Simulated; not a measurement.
# Te on Pt(100): change of the work function, part 2 of 5

How does Te on the hollow site change the work function of Pt(100) as the layer fills?

Plane-wave DFT, PBE, built-in PAW (the session's first sound run).

So far, work function, upper face (eV): step 2 (the clean slab) 5.65.

### Step 3. Adsorbate added, k-mesh 4×4×1, coverage 0.111 ML

System of this step: Te/Pt(100). The cell holds 37 atoms: 36 Pt and 1 Te. Cell: a = 8.316 Å, b = 8.316 Å, c = 26.032 Å, α = 90.0°, β = 90.0°, γ = 90.0°. Vacuum lies along c.

The clean slab as it ended is repeated in the plane and the adsorbate is set on one face; the cell's size fixes the coverage, and the k-mesh shrinks with it to keep the sampling density about even. Adsorbate and upper layers relax, since the dipole depends on the height.

Contents of input.yaml:

```yaml
crystal:
  lattice:
    - [8.3155757469, 0.0, 0.0]
    - [0.0, 8.3155757469, 0.0]
    - [0.0, 0.0, 26.0324954228]
  atoms:
    - { symbol: Pt, position: [0.1666666667, 0.1666666667, 0.3457217548] }
    - { symbol: Pt, position: [0.0, 0.0, 0.4210122703] }
    - { symbol: Pt, position: [0.1666666667, 0.1666666667, 0.4977960136] }
    - { symbol: Pt, position: [0.0, 0.0, 0.5733766824] }
    - { symbol: Pt, position: [0.1666666667, 0.5, 0.3457217548] }
    - { symbol: Pt, position: [0.0, 0.3333333333, 0.4210122703] }
    - { symbol: Pt, position: [0.1666666667, 0.5, 0.4977960136] }
    - { symbol: Pt, position: [0.0, 0.3333333333, 0.5733766824] }
    - { symbol: Pt, position: [0.1666666667, 0.8333333333, 0.3457217548] }
    - { symbol: Pt, position: [0.0, 0.6666666667, 0.4210122703] }
    - { symbol: Pt, position: [0.1666666667, 0.8333333333, 0.4977960136] }
    - { symbol: Pt, position: [0.0, 0.6666666667, 0.5733766824] }
    - { symbol: Pt, position: [0.5, 0.1666666667, 0.3457217548] }
    - { symbol: Pt, position: [0.3333333333, 0.0, 0.4210122703] }
    - { symbol: Pt, position: [0.5, 0.1666666667, 0.4977960136] }
    - { symbol: Pt, position: [0.3333333333, 0.0, 0.5733766824] }
    - { symbol: Pt, position: [0.5, 0.5, 0.3457217548] }
    - { symbol: Pt, position: [0.3333333333, 0.3333333333, 0.4210122703] }
    - { symbol: Pt, position: [0.5, 0.5, 0.4977960136] }
    - { symbol: Pt, position: [0.3333333333, 0.3333333333, 0.5733766824] }
    - { symbol: Pt, position: [0.5, 0.8333333333, 0.3457217548] }
    - { symbol: Pt, position: [0.3333333333, 0.6666666667, 0.4210122703] }
    - { symbol: Pt, position: [0.5, 0.8333333333, 0.4977960136] }
    - { symbol: Pt, position: [0.3333333333, 0.6666666667, 0.5733766824] }
    - { symbol: Pt, position: [0.8333333333, 0.1666666667, 0.3457217548] }
    - { symbol: Pt, position: [0.6666666667, 0.0, 0.4210122703] }
    - { symbol: Pt, position: [0.8333333333, 0.1666666667, 0.4977960136] }
    - { symbol: Pt, position: [0.6666666667, 0.0, 0.5733766824] }
    - { symbol: Pt, position: [0.8333333333, 0.5, 0.3457217548] }
    - { symbol: Pt, position: [0.6666666667, 0.3333333333, 0.4210122703] }
    - { symbol: Pt, position: [0.8333333333, 0.5, 0.4977960136] }
    - { symbol: Pt, position: [0.6666666667, 0.3333333333, 0.5733766824] }
    - { symbol: Pt, position: [0.8333333333, 0.8333333333, 0.3457217548] }
    - { symbol: Pt, position: [0.6666666667, 0.6666666667, 0.4210122703] }
    - { symbol: Pt, position: [0.8333333333, 0.8333333333, 0.4977960136] }
    - { symbol: Pt, position: [0.6666666667, 0.6666666667, 0.5733766824] }
    - { symbol: Te, position: [0.1666666667, 0.1666666667, 0.6542782452] }
kpoints:
  mp_grid: { grid: [4, 4, 1] }
hamiltonian:
  xc: pbe
scf:
  occupations: { method: fermi_dirac, width: 0.1 }
  convergence: { dr2_threshold: 1.0e-08 }
efield:
  axis: 3
  dipole_correction: true
  ramp_position: 0.97
  ramp_width: 0.06
relax:
  f_tol: 0.02
  max_steps: 60
  constraints:
    - { sites: [0, 1, 4, 5, 8, 9, 12, 13, 16, 17, 20, 21, 24, 25, 28, 29, 32, 33] }
output:
  bader: true
  write_potential: true
  write_density: true
  volumetric_format: npy
```

Launch:

```sh
$ dft run input.yaml --threads 4 --pin off --max-ram 12288MiB --backend cpu --events-out ev --progress --plain --runs-dir out
```

Numbers of over 12 decimals in the logs are rounded to 6 here.

Log:

```text
[...]
Crystal: 37 atoms, lattice volume = 1800.116 Å³
Basis set: ecut = 420 eV, 35143 PW (Γ), exchange–correlation on 120×120×360 points (8 copies of the dense FFT grid, shifted against one another)
Bands: 399, of which v1, the nominal top of the filled ones, is band 332 counted from 1 (331 counted from 0)
Symmetry: 8 space group operations
[...]
k-points: 6 of 16
[...]
SCF iter   1: F=—  HF=-457796.279351 eV  |F-HF|=—  |Δ(HF+E_count)|=         —  Δρ=7.43e-3  dr2=7.23e0  ethr=1.77e-3  p=0.184 e·Å  D=1.85e-2 V/Å  ΔV_dip=-0.48 eV  dr2_dipole=5.82e-1  V_vac-E_F(+/−)=4.70/5.18 eV  ⟨swp⟩=7.2  Hψ=10047  notcnv=0  defer=128
[...]
SCF iter  13: F=-457796.010804 eV  HF=-457796.010804 eV  |F-HF|=2.54e-8  |Δ(HF+E_count)|=   2.68e-8  Δρ=2.82e-7  dr2=3.34e-9  ethr=1.51e-12  p=0.263 e·Å  D=2.64e-2 V/Å  ΔV_dip=-0.69 eV  dr2_dipole=1.37e-11  V_vac-E_F(+/−)=4.98/5.67 eV  ⟨swp⟩=9.0  Hψ=14746  notcnv=0
SCF 1 converged in 13 iterations: F = -457796.010804 eV  dr2 = 3.34e-9
[...]
relax step   1: F+E_penalty+E_count = -457796.01080427 eV  Δ(F+E_penalty+E_count) = +0.000e0 eV  max|allowed force component| = 2.700e0 eV/Å  Δτ_max = 0.0000 Å  (13 SCF iters, accepted)
[...]
SCF iter  12: F=-457796.636091 eV  HF=-457796.636091 eV  |F-HF|=1.36e-8  |Δ(HF+E_count)|=   2.15e-8  Δρ=2.35e-7  dr2=2.97e-9  ethr=1.51e-12  p=0.262 e·Å  D=2.64e-2 V/Å  ΔV_dip=-0.69 eV  dr2_dipole=1.33e-11  V_vac-E_F(+/−)=4.98/5.67 eV  ⟨swp⟩=8.8  Hψ=14384  notcnv=0
SCF 2 converged in 12 iterations: F = -457796.636091 eV  dr2 = 2.97e-9
[...]
relax step   2: F+E_penalty+E_count = -457796.63609106 eV  Δ(F+E_penalty+E_count) = -6.253e-1 eV  max|allowed force component| = 1.377e0 eV/Å  Δτ_max = 0.1986 Å  (12 SCF iters, accepted)
SCF iter   1: F=—  HF=-457796.788759 eV  |F-HF|=—  |Δ(HF+E_count)|=         —  Δρ=3.07e-3  dr2=1.09e-1  ethr=2.79e-4  p=0.262 e·Å  D=2.64e-2 V/Å  ΔV_dip=-0.69 eV  dr2_dipole=5.28e-5  V_vac-E_F(+/−)=4.99/5.67 eV  ⟨swp⟩=4.5  Hψ=5976  notcnv=0  defer=211
[...]
SCF iter  11: F=-457796.774707 eV  HF=-457796.774707 eV  |F-HF|=3.60e-8  |Δ(HF+E_count)|=   7.53e-8  Δρ=3.94e-7  dr2=7.43e-9  ethr=1.51e-12  p=0.234 e·Å  D=2.35e-2 V/Å  ΔV_dip=-0.61 eV  dr2_dipole=8.73e-11  V_vac-E_F(+/−)=5.05/5.67 eV  ⟨swp⟩=9.0  Hψ=15058  notcnv=0
SCF 3 converged in 11 iterations: F = -457796.774707 eV  dr2 = 7.43e-9
relax step   3: F+E_penalty+E_count = -457796.77470707 eV  Δ(F+E_penalty+E_count) = -1.386e-1 eV  max|allowed force component| = 7.075e-1 eV/Å  Δτ_max = 0.1962 Å  (11 SCF iters, accepted)
[...]
relax step   4: F+E_penalty+E_count = -457796.79169794 eV  Δ(F+E_penalty+E_count) = -1.699e-2 eV  max|allowed force component| = 1.888e-1 eV/Å  Δτ_max = 0.0464 Å  (11 SCF iters, accepted)
SCF iter   1: F=—  HF=-457796.801614 eV  |F-HF|=—  |Δ(HF+E_count)|=         —  Δρ=7.47e-4  dr2=3.35e-3  ethr=6.00e-6  p=0.230 e·Å  D=2.31e-2 V/Å  ΔV_dip=-0.60 eV  dr2_dipole=1.35e-4  V_vac-E_F(+/−)=5.06/5.67 eV  ⟨swp⟩=3.0  Hψ=5209  notcnv=0  defer=209
[...]
SCF iter   9: F=-457796.799752 eV  HF=-457796.799752 eV  |F-HF|=3.66e-8  |Δ(HF+E_count)|=   5.20e-8  Δρ=4.94e-7  dr2=9.64e-9  ethr=1.51e-12  p=0.235 e·Å  D=2.36e-2 V/Å  ΔV_dip=-0.61 eV  dr2_dipole=2.71e-10  V_vac-E_F(+/−)=5.05/5.67 eV  ⟨swp⟩=9.0  Hψ=15284  notcnv=0
SCF 5 converged in 9 iterations: F = -457796.799752 eV  dr2 = 9.64e-9
relax step   5: F+E_penalty+E_count = -457796.79975236 eV  Δ(F+E_penalty+E_count) = -8.054e-3 eV  max|allowed force component| = 7.259e-3 eV/Å  Δτ_max = 0.0186 Å  (9 SCF iters, accepted)
NSCF: frozen V_eff on 6 k-points
the search or the solves at the SCF's close seem to have found levels that the self-consistency loop had missed (the run counts 1). By its estimate they hold under 1e-12 electrons; where the run keeps them, the occupations were computed again with them
[...]
SCF converged after 9 iterations
Free energy (F): -457796.799752 eV
[...]
Internal energy: -457794.801923 eV  (E = F + TS)
E sigma→0 (E₀):  -457795.800838 eV
Entropy (-TS):   -1.997830 eV (-53.995 meV/atom)
Fermi energy:    3.525997 eV
Dipole field:    D = 0.023573 V/Å  (p = 0.234509 e·Å, saw-weighted, corrected)
Work function:   Φ+ = 5.0519 eV   Φ− = 5.6656 eV
[...]
--- Forces (eV/Å), atoms counted from 1 ---
  atom   1  Pt    -0.00000000    -0.00000000    -0.08281757
  atom   2  Pt     0.02502548     0.02502548     0.11174957
  atom   3  Pt    -0.00000000    -0.00000000    -0.00116566
  atom   4  Pt    -0.00330264    -0.00330264    -0.00257569
  atom   5  Pt    -0.00000000    -0.00156255    -0.09094999
  atom   6  Pt     0.02502548    -0.02502548     0.11174957
  atom   7  Pt     0.00000000    -0.00092055     0.00308346
  atom   8  Pt    -0.00330264     0.00330264    -0.00257569
  atom   9  Pt    -0.00000000     0.00156255    -0.09094999
  atom  10  Pt    -0.09402158     0.00000000     0.12422248
  atom  11  Pt     0.00000000     0.00092055     0.00308346
  atom  12  Pt    -0.00341286     0.00000000    -0.00725943
  atom  13  Pt    -0.00156255     0.00000000    -0.09094999
  atom  14  Pt    -0.02502548     0.02502548     0.11174957
  atom  15  Pt    -0.00092055     0.00000000     0.00308346
  atom  16  Pt     0.00330264    -0.00330264    -0.00257569
  atom  17  Pt    -0.01770548    -0.01770548    -0.09329009
  atom  18  Pt    -0.02502548    -0.02502548     0.11174957
  atom  19  Pt     0.00035290     0.00035290     0.00306504
  atom  20  Pt     0.00330264     0.00330264    -0.00257569
  atom  21  Pt    -0.01770548     0.01770548    -0.09329009
  atom  22  Pt     0.09402158     0.00000000     0.12422248
  atom  23  Pt     0.00035290    -0.00035290     0.00306504
  atom  24  Pt     0.00341286     0.00000000    -0.00725943
  atom  25  Pt     0.00156255     0.00000000    -0.09094999
  atom  26  Pt     0.00000000    -0.09402158     0.12422248
  atom  27  Pt     0.00092055     0.00000000     0.00308346
  atom  28  Pt    -0.00000000    -0.00341286    -0.00725943
  atom  29  Pt     0.01770548    -0.01770548    -0.09329009
  atom  30  Pt     0.00000000     0.09402158     0.12422248
  atom  31  Pt    -0.00035290     0.00035290     0.00306504
  atom  32  Pt    -0.00000000     0.00341286    -0.00725943
  atom  33  Pt     0.01770548     0.01770548    -0.09329009
  atom  34  Pt    -0.00000000     0.00000000    -0.10539363
  atom  35  Pt    -0.00035290    -0.00035290     0.00306504
  atom  36  Pt    -0.00000000     0.00000000    -0.00574037
  atom  37  Te     0.00000000    -0.00000000     0.00297072
  max |Σ_I F_I| component: 3.50e-5 eV/Å
--- Band table (eV; the first three rows and the last of 6) ---
  k-point 0: bands = [... 328 lower, 3.2101, 3.3277, 3.4247, 3.4247, 3.4436, 3.4917, 3.5147, 3.5147, ... 63 higher]
  k-point 1: bands = [... 328 lower, 3.3974, 3.4139, 3.4305, 3.4571, 3.5063, 3.5069, 3.5314, 3.5426, ... 63 higher]
  k-point 2: bands = [... 328 lower, 3.4446, 3.4668, 3.4813, 3.5026, 3.5065, 3.5210, 3.5364, 3.5508, ... 63 higher]
  k-point 5: bands = [... 328 lower, 3.5569, 3.5626, 3.5754, 3.5754, 3.6667, 3.6877, 3.8757, 3.8757, ... 63 higher]
--- Relaxed structure (5 steps of the walk, 5 accepted, 0 SCFs on fresh bases) ---
  F+E_penalty+E_count = -457796.79975236 eV   max|allowed force component| = 7.259e-3 eV/Å
  atoms:
    - { symbol: Pt, position: [0.166667, 0.166667, 0.345722] }
    - { symbol: Pt, position: [1.6666659794015235e-11, 1.6666659794015235e-11, 0.421012] }
    - { symbol: Pt, position: [0.166667, 0.166667, 0.498654] }
    - { symbol: Pt, position: [-0.00727437, -0.00727437, 0.577335] }
    - { symbol: Pt, position: [0.166667, 0.500000, 0.345722] }
    - { symbol: Pt, position: [1.6666659794015235e-11, 0.333333, 0.421012] }
    - { symbol: Pt, position: [0.166667, 0.498799, 0.498303] }
    - { symbol: Pt, position: [-0.00727437, 0.340608, 0.577335] }
    - { symbol: Pt, position: [0.166667, 0.833333, 0.345722] }
    - { symbol: Pt, position: [1.6666659794015235e-11, 0.666667, 0.421012] }
    - { symbol: Pt, position: [0.166667, 0.834534, 0.498303] }
    - { symbol: Pt, position: [-0.000474843, 0.666667, 0.574077] }
    - { symbol: Pt, position: [0.500000, 0.166667, 0.345722] }
    - { symbol: Pt, position: [0.333333, 1.6666659794015235e-11, 0.421012] }
    - { symbol: Pt, position: [0.498799, 0.166667, 0.498303] }
    - { symbol: Pt, position: [0.340608, -0.00727437, 0.577335] }
    - { symbol: Pt, position: [0.500000, 0.500000, 0.345722] }
    - { symbol: Pt, position: [0.333333, 0.333333, 0.421012] }
    - { symbol: Pt, position: [0.499203, 0.499203, 0.498315] }
    - { symbol: Pt, position: [0.340608, 0.340608, 0.577335] }
    - { symbol: Pt, position: [0.500000, 0.833333, 0.345722] }
    - { symbol: Pt, position: [0.333333, 0.666667, 0.421012] }
    - { symbol: Pt, position: [0.499203, 0.834131, 0.498315] }
    - { symbol: Pt, position: [0.333808, 0.666667, 0.574077] }
    - { symbol: Pt, position: [0.833333, 0.166667, 0.345722] }
    - { symbol: Pt, position: [0.666667, 1.6666659794015235e-11, 0.421012] }
    - { symbol: Pt, position: [0.834534, 0.166667, 0.498303] }
    - { symbol: Pt, position: [0.666667, -0.000474843, 0.574077] }
    - { symbol: Pt, position: [0.833333, 0.500000, 0.345722] }
    - { symbol: Pt, position: [0.666667, 0.333333, 0.421012] }
    - { symbol: Pt, position: [0.834131, 0.499203, 0.498315] }
    - { symbol: Pt, position: [0.666667, 0.333808, 0.574077] }
    - { symbol: Pt, position: [0.833333, 0.833333, 0.345722] }
    - { symbol: Pt, position: [0.666667, 0.666667, 0.421012] }
    - { symbol: Pt, position: [0.834131, 0.834131, 0.498315] }
    - { symbol: Pt, position: [0.666667, 0.666667, 0.574261] }
    - { symbol: Te, position: [0.166667, 0.166667, 0.640927] }
--- Bader charges: 37 sites ---
  site symbol  charge [e]  shift [e]
     0     Pt     -0.0487     0.0000
     1     Pt      0.0544     0.0000
     2     Pt      0.0308     0.0000
     3     Pt     -0.1327     0.0001
     4     Pt     -0.0511     0.0000
     5     Pt      0.0544     0.0000
     6     Pt      0.0342     0.0000
     7     Pt     -0.1327     0.0001
     8     Pt     -0.0511     0.0000
     9     Pt      0.0549     0.0000
    10     Pt      0.0342     0.0000
    11     Pt     -0.0556     0.0000
    12     Pt     -0.0511     0.0000
    13     Pt      0.0544     0.0000
    14     Pt      0.0342     0.0000
    15     Pt     -0.1327     0.0001
    16     Pt     -0.0470     0.0000
    17     Pt      0.0544     0.0000
    18     Pt      0.0239     0.0000
    19     Pt     -0.1327     0.0001
    20     Pt     -0.0470     0.0000
    21     Pt      0.0549     0.0000
    22     Pt      0.0239     0.0000
    23     Pt     -0.0556     0.0000
    24     Pt     -0.0511     0.0000
    25     Pt      0.0550     0.0000
    26     Pt      0.0342     0.0000
    27     Pt     -0.0556     0.0000
    28     Pt     -0.0470     0.0000
    29     Pt      0.0549     0.0000
    30     Pt      0.0239     0.0000
    31     Pt     -0.0556     0.0000
    32     Pt     -0.0470     0.0000
    33     Pt      0.0347     0.0000
    34     Pt      0.0240     0.0000
    35     Pt     -0.0459     0.0000
    36     Te      0.5048     0.0006
  estimated error of the sums over rays = 5.5e-4 e
```

It took 20 min on 4 threads of Arm Neoverse V1, shared host; peak memory 9.1 GiB.

Relaxation path:

```tsv
step	energy less that of the first step (eV)	largest force component (eV/Å)
1	0.0000	2.7001
2	-0.6253	1.3771
3	-0.7639	0.7075
4	-0.7809	0.1888
5	-0.7889	0.0073
```

Forces are held to the 8 operations that the run works with; a distortion that breaks them can't arise in this run.

The atoms that moved most (Å):

```tsv
atom	dx	dy	dz	length
Te37	0.000	0.000	-0.348	0.348
Pt4	-0.060	-0.060	0.103	0.134
Pt16	0.060	-0.060	0.103	0.134
Pt8	-0.060	0.060	0.103	0.134
Pt20	0.060	0.060	0.103	0.134
Pt36	0.000	0.000	0.023	0.023
Pt3	0.000	0.000	0.022	0.022
Pt28	0.000	-0.004	0.018	0.019
```

The relaxed structure:

```
Pt Te
1.0
     8.31558    0.00000    0.00000
     0.00000    8.31558    0.00000
     0.00000    0.00000   26.03250
Pt Te
36 1
Direct
  0.16667 0.16667 0.34572
  0.00000 0.00000 0.42101
  0.16667 0.16667 0.49865
  0.99273 0.99273 0.57734
  0.16667 0.50000 0.34572
  0.00000 0.33333 0.42101
  0.16667 0.49880 0.49830
  0.99273 0.34061 0.57734
  0.16667 0.83333 0.34572
  0.00000 0.66667 0.42101
  0.16667 0.83453 0.49830
  0.99953 0.66667 0.57408
  0.50000 0.16667 0.34572
  0.33333 0.00000 0.42101
  0.49880 0.16667 0.49830
  0.34061 0.99273 0.57734
  0.50000 0.50000 0.34572
  0.33333 0.33333 0.42101
  0.49920 0.49920 0.49831
  0.34061 0.34061 0.57734
  0.50000 0.83333 0.34572
  0.33333 0.66667 0.42101
  0.49920 0.83413 0.49831
  0.33381 0.66667 0.57408
  0.83333 0.16667 0.34572
  0.66667 0.00000 0.42101
  0.83453 0.16667 0.49830
  0.66667 0.99953 0.57408
  0.83333 0.50000 0.34572
  0.66667 0.33333 0.42101
  0.83413 0.49920 0.49831
  0.66667 0.33381 0.57408
  0.83333 0.83333 0.34572
  0.66667 0.66667 0.42101
  0.83413 0.83413 0.49831
  0.66667 0.66667 0.57426
  0.16667 0.16667 0.64093
```

Numbers from this step:

* energy at zero smearing: -457795.8008 eV
* work function, upper face: 5.052 eV
* work function, lower face: 5.666 eV
* dipole along the normal: 0.2345 e·Å
* step between the vacuum levels: -0.6137 eV

Running mean over 1.96 Å of the planar mean; the ramp of the sawtooth is left out. Table of electron's electrostatic potential energy less the Fermi level by z:

z (Å), electron's electrostatic potential energy less the Fermi level (eV) and a bar from the least value:
```
      3.5        5.7 ##############################
      4.0        5.7 ##############################
      4.5        5.7 ##############################
      5.0        5.7 ##############################
      5.5        5.7 ##############################
      6.0        5.6 ##############################
      6.5        5.5 ##############################
      7.0        5.0 #############################
      7.5        2.6 #########################
      8.0       -3.0 ###############
      8.5       -8.8 ######
      9.0      -11.3 #
      9.5      -11.8 
     10.0      -12.0 
     10.5      -12.1 
     11.0      -12.1 
     11.5      -11.8 #
     12.0      -11.6 #
     12.5      -11.8 
     13.0      -12.0 
     13.5      -11.7 #
     14.0      -11.4 #
     14.5      -11.5 #
     15.0      -11.4 #
     15.5       -9.2 #####
     16.0       -3.6 ##############
     16.5        1.6 #######################
     17.0        3.7 ###########################
     17.5        4.4 ############################
     18.0        4.6 ############################
     18.5        4.9 #############################
     19.0        5.0 #############################
     19.5        5.0 #############################
     20.0        5.0 #############################
     20.5        5.1 #############################
     21.0        5.1 #############################
     21.5        5.1 #############################
     22.0        5.1 #############################
     22.5        5.1 #############################
```

The relaxation took 5 steps and lowered the energy by 0.79 eV; the largest force on the free atoms ends at 0.0073 eV/Å.

The covered face has 5.05 eV, -0.60 eV against the clean one; the bare back face has moved by +0.02 eV, a measure of how thin the slab is.

(Part 2 of 5 ends here.)

[Logs are printed without paths, hosts, clocks, repeated set-up lines and the standing remarks that a program may print on its own settings, such as how far it seeks lower states.]

[Hosts, paths, dates, database ids (printed as entryN), source tags and the programs' standing remarks are cut or masked in the printed files.]

[Maps of the electrostatic potential energy from the program leave out the sawtooth potential of an applied field or a dipole correction, so their vacuum need not be flat; planar profiles and work functions include it.]
